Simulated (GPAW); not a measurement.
# O K ELNES/XANES of wurtzite (ZnO)₁₋ₓ(CdO)ₓ at x = 0.875 from DFT, part 3 of 3

What does the O K edge look like in wurtzite (ZnO)₁₋ₓ(CdO)ₓ at x = 0.875?

GPAW 26.7.0; X-ray absorption from dipole matrix elements to empty bands, plane-wave PAW LDA.

So far. Step 5 (Spectrum with XCH, O atom 2): Main maxima below 24 eV (height): 4.6 eV (2.84), 7.0 eV (1.04), 9.3 eV (1.14) and 20.7 eV (1.23). A K edge sees empty p states on the absorber. Step 5 (Spectrum with XCH, O atom 2): The total-energy difference is 533.27 eV. One term is added: -8.83 eV, since the hole is spin-paired here and a spin-polarised one costs that much less in the free atom (computed apart). The photon energy is then 524.44 eV.

### Step 7. Spectrum with XCH, Zn atom 3

The holes are 5.8 Å apart. The excited electron is kept in the cell, where it fills the lowest empty states and screens the hole. After the field has converged, empty bands are computed with the density fixed and the dipole matrix elements are summed.

The absorber has 1 O at 1.99 Å, 1 O at 2.01 Å and 2 O at 2.02 Å (tetrahedral).

Input file xas.py:

```python
import numpy as np
from ase import Atoms
from ase.parallel import parprint, paropen
from gpaw import GPAW, PW, FermiDirac, Mixer, MixerDif, setup_paths
from gpaw.test import gen
setup_paths.insert(0, '.')
gen('Zn', name='fch1s', xcname='LDA', corehole=(1, 0, 1), write_xml=True)
from gpaw.mpi import world
world.barrier()

atoms = Atoms('CdOZnOCdOCdOCdOCdOCdOCdO',
    cell=[[7.2175, 0, 0],
     [0, 6.250538, 0],
     [0, 0, 5.778375]],
    scaled_positions=[[0.9996482, 0.0095166, 0.9991411],
     [0.9987224, 0.3330065, 0.1544257],
     [0.0004683, 0.3331806, 0.499135],
     [0.0012113, 0.0297402, 0.6123264],
     [0.2417756, 0.4959629, 0.0001829],
     [0.2465153, 0.8322584, 0.115864],
     [0.2441625, 0.8314037, 0.5016495],
     [0.2295896, 0.487079, 0.6109061],
     [0.4993318, 0.000167, 0.0016751],
     [0.4990128, 0.3370619, 0.1165752],
     [0.5007413, 0.335272, 0.5031764],
     [0.5010358, 0.994917, 0.6151188],
     [0.7554052, 0.4965652, 0.9999589],
     [0.7526644, 0.8328446, 0.1157399],
     [0.7582632, 0.8322227, 0.5012825],
     [0.7713994, 0.4876192, 0.6111196]],
    pbc=True)
atoms.calc = calc = GPAW(legacy_gpaw=True, mode=PW(500, force_complex_dtype=True), xc='LDA', setups={2: 'fch1s'},
    kpts={'size': (3, 3, 3), 'gamma': True}, occupations=FermiDirac(0.1),
    charge=-1, mixer=Mixer(0.1, 5, 50), maxiter=150,
    convergence={'density': 0.0001, 'eigenstates': 1e-6}, txt='scf.txt')
energy = atoms.get_potential_energy() + calc.get_reference_energy()
ef = calc.get_fermi_level()
out = dict(energy=energy, fermi=ef, forces=atoms.get_forces().tolist())
parprint(f'all-electron energy {energy:.4f} eV, Fermi level {ef:.4f} eV')
ev = np.array([[calc.get_eigenvalues(k, s) for k in range(len(calc.get_ibz_k_points()))] for s in range(calc.get_number_of_spins())])
out['homo'], out['lumo'], out['counts'] = ev[ev < ef].max(), ev[ev > ef].min(), sorted(set((ev < ef).sum((0, 2)).tolist()))
out['filled'] = (ev[:, 0] < ef).sum(1).tolist()

from ase.units import Ha
from gpaw.xas import dipole_matrix_elements
nb = int(calc.get_number_of_electrons() / 2) + 134
top, nb = nb, nb + 8 + nb // 12
nscf = calc.fixed_density(kpts={'size': (4, 4, 4), 'gamma': True}, nbands=nb,
    convergence={'bands': top, 'eigenstates': 5e-3}, maxiter=60, txt='nscf.txt')
cell = atoms.cell.array
ops = [cell.T @ U.T @ np.linalg.inv(cell.T) for U in nscf.wfs.kd.symmetry.op_scc]
E = np.arange(-6, 30, 0.1)
fwhm = np.interp(E, [4, 25], [1.67, 3.5])
Y, X, zero, highest = 0, 0, 1e9, 1e9
for spin in range(nscf.get_number_of_spins()):
    wfs = nscf.wfs
    mine = wfs.bd.get_slice()  # this rank's bands
    A = dipole_matrix_elements(wfs.setups[2])
    eps = np.zeros((wfs.kd.nibzkpts, nb))
    d = np.zeros((3, A.shape[1], wfs.kd.nibzkpts, nb), complex)
    for kpt in wfs.kpt_u:
        if kpt.s == spin and 2 in kpt.P_ani:
            eps[kpt.k, mine] = kpt.eps_n * Ha
            d[:, :, kpt.k, mine] = (kpt.weight * wfs.nspins / 2) ** 0.5 * np.inner(A, kpt.P_ani[2])
    world.sum(eps)
    world.sum(d)
    T = np.einsum('amkn,bmkn->abkn', d, d.conj()).real
    T = sum(np.einsum('ai,ijkn,bj->abkn', R, T, R) for R in ops) / len(ops)
    empty = eps > ef
    zero, highest = min(zero, eps[empty].min()), min(highest, eps[:, top - 1].min())
    lines = [(eps, T, empty)] if spin == 0 else lines + [(eps, T, empty)]
for eps, T, empty in lines:
    f = np.einsum('aakn->akn', T).reshape(3, -1)
    x = eps.ravel() - zero
    w = np.interp(x, E, fwhm) / 2.35482
    g = np.exp(-0.5 * ((E[:, None] - x) / w) ** 2) / (w * (2 * np.pi) ** 0.5)
    Y = Y + (f * empty.ravel()) @ g.T
    X = X + (f * ~empty.ravel()) @ g.T
out.update(E=E.round(2).tolist(), xas=Y.tolist(), xes=X.tolist(), zero=zero, valid=highest - zero, nk=len(eps), nb=nb)
for i in range(0, len(E), 10):
    parprint(f'{E[i]:7.2f}', *(f'{v:10.3e}' for v in Y[:, i]))
import json
with paropen('out.json', 'w') as f:
    json.dump(out, f)
```

Run with:

```sh
> OMP_NUM_THREADS=1 mpirun -n 4 gpaw python xas.py
```

Numbers of over 12 decimals in the logs are rounded to 6 here.

Log:

```text
Input parameters:
  charge: -1
  convergence: {density: 0.0001,
                eigenstates: 1e-06}
  kpts: {gamma: True,
         size: (3, 3, 3)}
  maxiter: 150
  mixer: {backend: pulay,
          beta: 0.1,
          method: separate,
          nmaxold: 5,
          weight: 50}
  mode: {ecut: 500.0,
         force_complex_dtype: True,
         name: pw}
  occupations: {fixmagmom: False,
[...]
*d    :    -0.035193
--------------------------------

Diagonalizing with gridspacing h=0.050

state   all-electron     PAW
-------------------------------
4s:      -0.603317    -0.603615
4p:      -0.343743    -0.343956
3d:      -1.035193    -1.035651
*f:                   -0.018332
-------------------------------
all-electron energy -1119666.4432 eV, Fermi level 4.9309 eV
[...]
28.00  8.297e-08  8.479e-08  1.016e-07
  29.00  8.341e-08  8.742e-08  9.642e-08
[key lines of the parts left out:]
Converged after 13 iterations.
Dipole moment: (0.031935, -3.453882, -4.050996) |e|*Ang
Free energy:    -83.210982
Fermi level: 4.93092
```

Wall time 6.3 min (4 MPI ranks of Arm Neoverse V1, shared host); peak memory 0.74 GiB; 25 min of CPU time.

The Zn K spectrum, Zn atom 3, excited-electron core hole (neutral cell) (energy from the lowest empty level; intensity scaled to a mean of 1 over the first 20 eV):

```
E (eV)  isotropic  ε ∥ x  ε ∥ y  ε ∥ z
  -2.0       0.00   0.00   0.00   0.00
  -1.5       0.00   0.00   0.00   0.00
  -1.0       0.00   0.00   0.00   0.00
  -0.5       0.01   0.01   0.01   0.02
   0.0       0.04   0.03   0.04   0.04
   0.5       0.07   0.07   0.07   0.07
   1.0       0.12   0.12   0.13   0.12
   1.5       0.19   0.18   0.19   0.19
   2.0       0.26   0.24   0.26   0.27
   2.5       0.31   0.29   0.30   0.33
   3.0       0.34   0.33   0.33   0.35
   3.5       0.39   0.41   0.38   0.39
   4.0       0.53   0.58   0.50   0.52
   4.5       0.77   0.82   0.71   0.78
   5.0       0.99   1.00   0.91   1.07
   5.5       1.14   1.07   1.05   1.29
   6.0       1.27   1.14   1.19   1.48
   6.5       1.49   1.39   1.45   1.65
   7.0       1.78   1.79   1.82   1.74
   7.5       2.07   2.24   2.23   1.74
   8.0       2.28   2.59   2.53   1.72
   8.5       2.32   2.66   2.60   1.70
   9.0       2.15   2.39   2.38   1.68
   9.5       1.80   1.86   1.90   1.64
  10.0       1.43   1.33   1.35   1.60
  10.5       1.12   0.95   0.91   1.50
  11.0       0.90   0.72   0.65   1.33
  11.5       0.74   0.59   0.53   1.09
  12.0       0.62   0.52   0.49   0.86
  12.5       0.56   0.49   0.50   0.69
  13.0       0.54   0.50   0.52   0.61
  13.5       0.57   0.54   0.55   0.61
  14.0       0.63   0.61   0.61   0.66
  14.5       0.73   0.71   0.71   0.77
  15.0       0.87   0.84   0.85   0.91
  15.5       1.01   0.98   1.00   1.05
  16.0       1.13   1.10   1.15   1.13
  16.5       1.19   1.19   1.24   1.14
  17.0       1.21   1.24   1.30   1.10
  17.5       1.19   1.24   1.31   1.03
  18.0       1.16   1.22   1.30   0.97
  18.5       1.14   1.20   1.28   0.93
  19.0       1.12   1.18   1.26   0.92
  19.5       1.12   1.17   1.24   0.94
  20.0       1.11   1.16   1.19   0.98
  20.5       1.09   1.12   1.13   1.03
  21.0       1.06   1.07   1.05   1.07
  21.5       1.02   1.00   0.97   1.08
  22.0       0.96   0.92   0.89   1.08
  22.5       0.90   0.84   0.81   1.03
  23.0       0.83   0.77   0.74   0.96
  23.5       0.75   0.71   0.68   0.87
  24.0       0.68   0.65   0.62   0.78
  24.5       0.62   0.59   0.56   0.71
  25.0       0.57   0.55   0.52   0.64
  25.5       0.53   0.51   0.48   0.60
  26.0       0.50   0.48   0.45   0.57
  26.5       0.49   0.46   0.44   0.56
  27.0       0.48   0.45   0.44   0.55
  27.5       0.48   0.44   0.45   0.55
  28.0       0.48   0.44   0.45   0.54
  28.5       0.48   0.45   0.46   0.53
  29.0       0.48   0.45   0.47   0.52
  29.5       0.47   0.45   0.47   0.50
```

Main maxima below 29 eV (height): 8.4 eV (2.34) and 17.0 eV (1.21). 

The total-energy difference is 9670.84 eV. One term is added: -30.82 eV, since the hole is spin-paired here and a spin-polarised one costs that much less in the free atom (computed apart). The photon energy is then 9640.02 eV. The tabulated edge of the element is 9659 eV. The functional leaves an error in such absolute values: in the free atom LDA prices this hole 19.1 eV below PBE (computed apart), and PBE is itself good to a few eV.

### Step 8. Summary of results

| Quantity | Value |
| --- | --- |
| absorber and edge | O K, atom 2 of the ground-state input (counted from 1) |
| surroundings | 1 Zn at 1.99 Å and 3 Cd at 2.21 Å (distorted tetrahedral) |
| highest intensity below 16 eV | 4.6 eV above the zero, height 2.84 |
| photon energy of the zero, with the added terms | 524.4 eV (raw 533.3 eV; LDA puts this hole about 4 eV below PBE, itself good to a few eV) |

The O K edge of atom 2, with 1 Zn at 1.99 Å and 3 Cd at 2.21 Å (distorted tetrahedral), has its highest intensity of the first 16 eV at 4.6 eV above the zero, near 529 eV in photon energy (LDA puts this hole about 4 eV below PBE, itself good to a few eV), 2.8 times the mean level of the first 20 eV (Gaussian full width 0.9 eV up to 4 eV, rising linearly to 3.5 eV at 25 eV). At the O K edge of atom 2 polarisation matters most near 4.7 eV, where the curves differ by 1.3 on this scale. The cell shows no gap over 0.35 eV; the host's own band filling, the defect's levels or the functional may be the cause. The holes are only 5.8 Å apart, so the shape is probably not converged with cell size; no larger cell was run here. The mesh is coarse (0.27 Å⁻¹ between points), so small maxima may be mesh ripples. Lifetime broadening is put in by hand, and intensities beyond about 20 eV depend on it and on the partial waves.

[Banner, clock and machine lines of the logs are left out without a mark of their own.]

[Logs are printed without paths, hosts, clocks, repeated set-up lines and the standing remarks that a program may print on its own settings, such as how far it seeks lower states.]

[Hosts, paths, dates, database ids (printed as entryN), source tags and the programs' standing remarks are cut or masked in the printed files.]

[Lists of maxima count a maximum above −3 eV only where it reaches 4 % of the highest in the window and stands out from its surroundings by 2 % of it (1.5 % where it reaches 55 %); shoulders and weaker maxima are passed over, and of the rest the first, up to two pre-edge ones and the few strongest are named.]
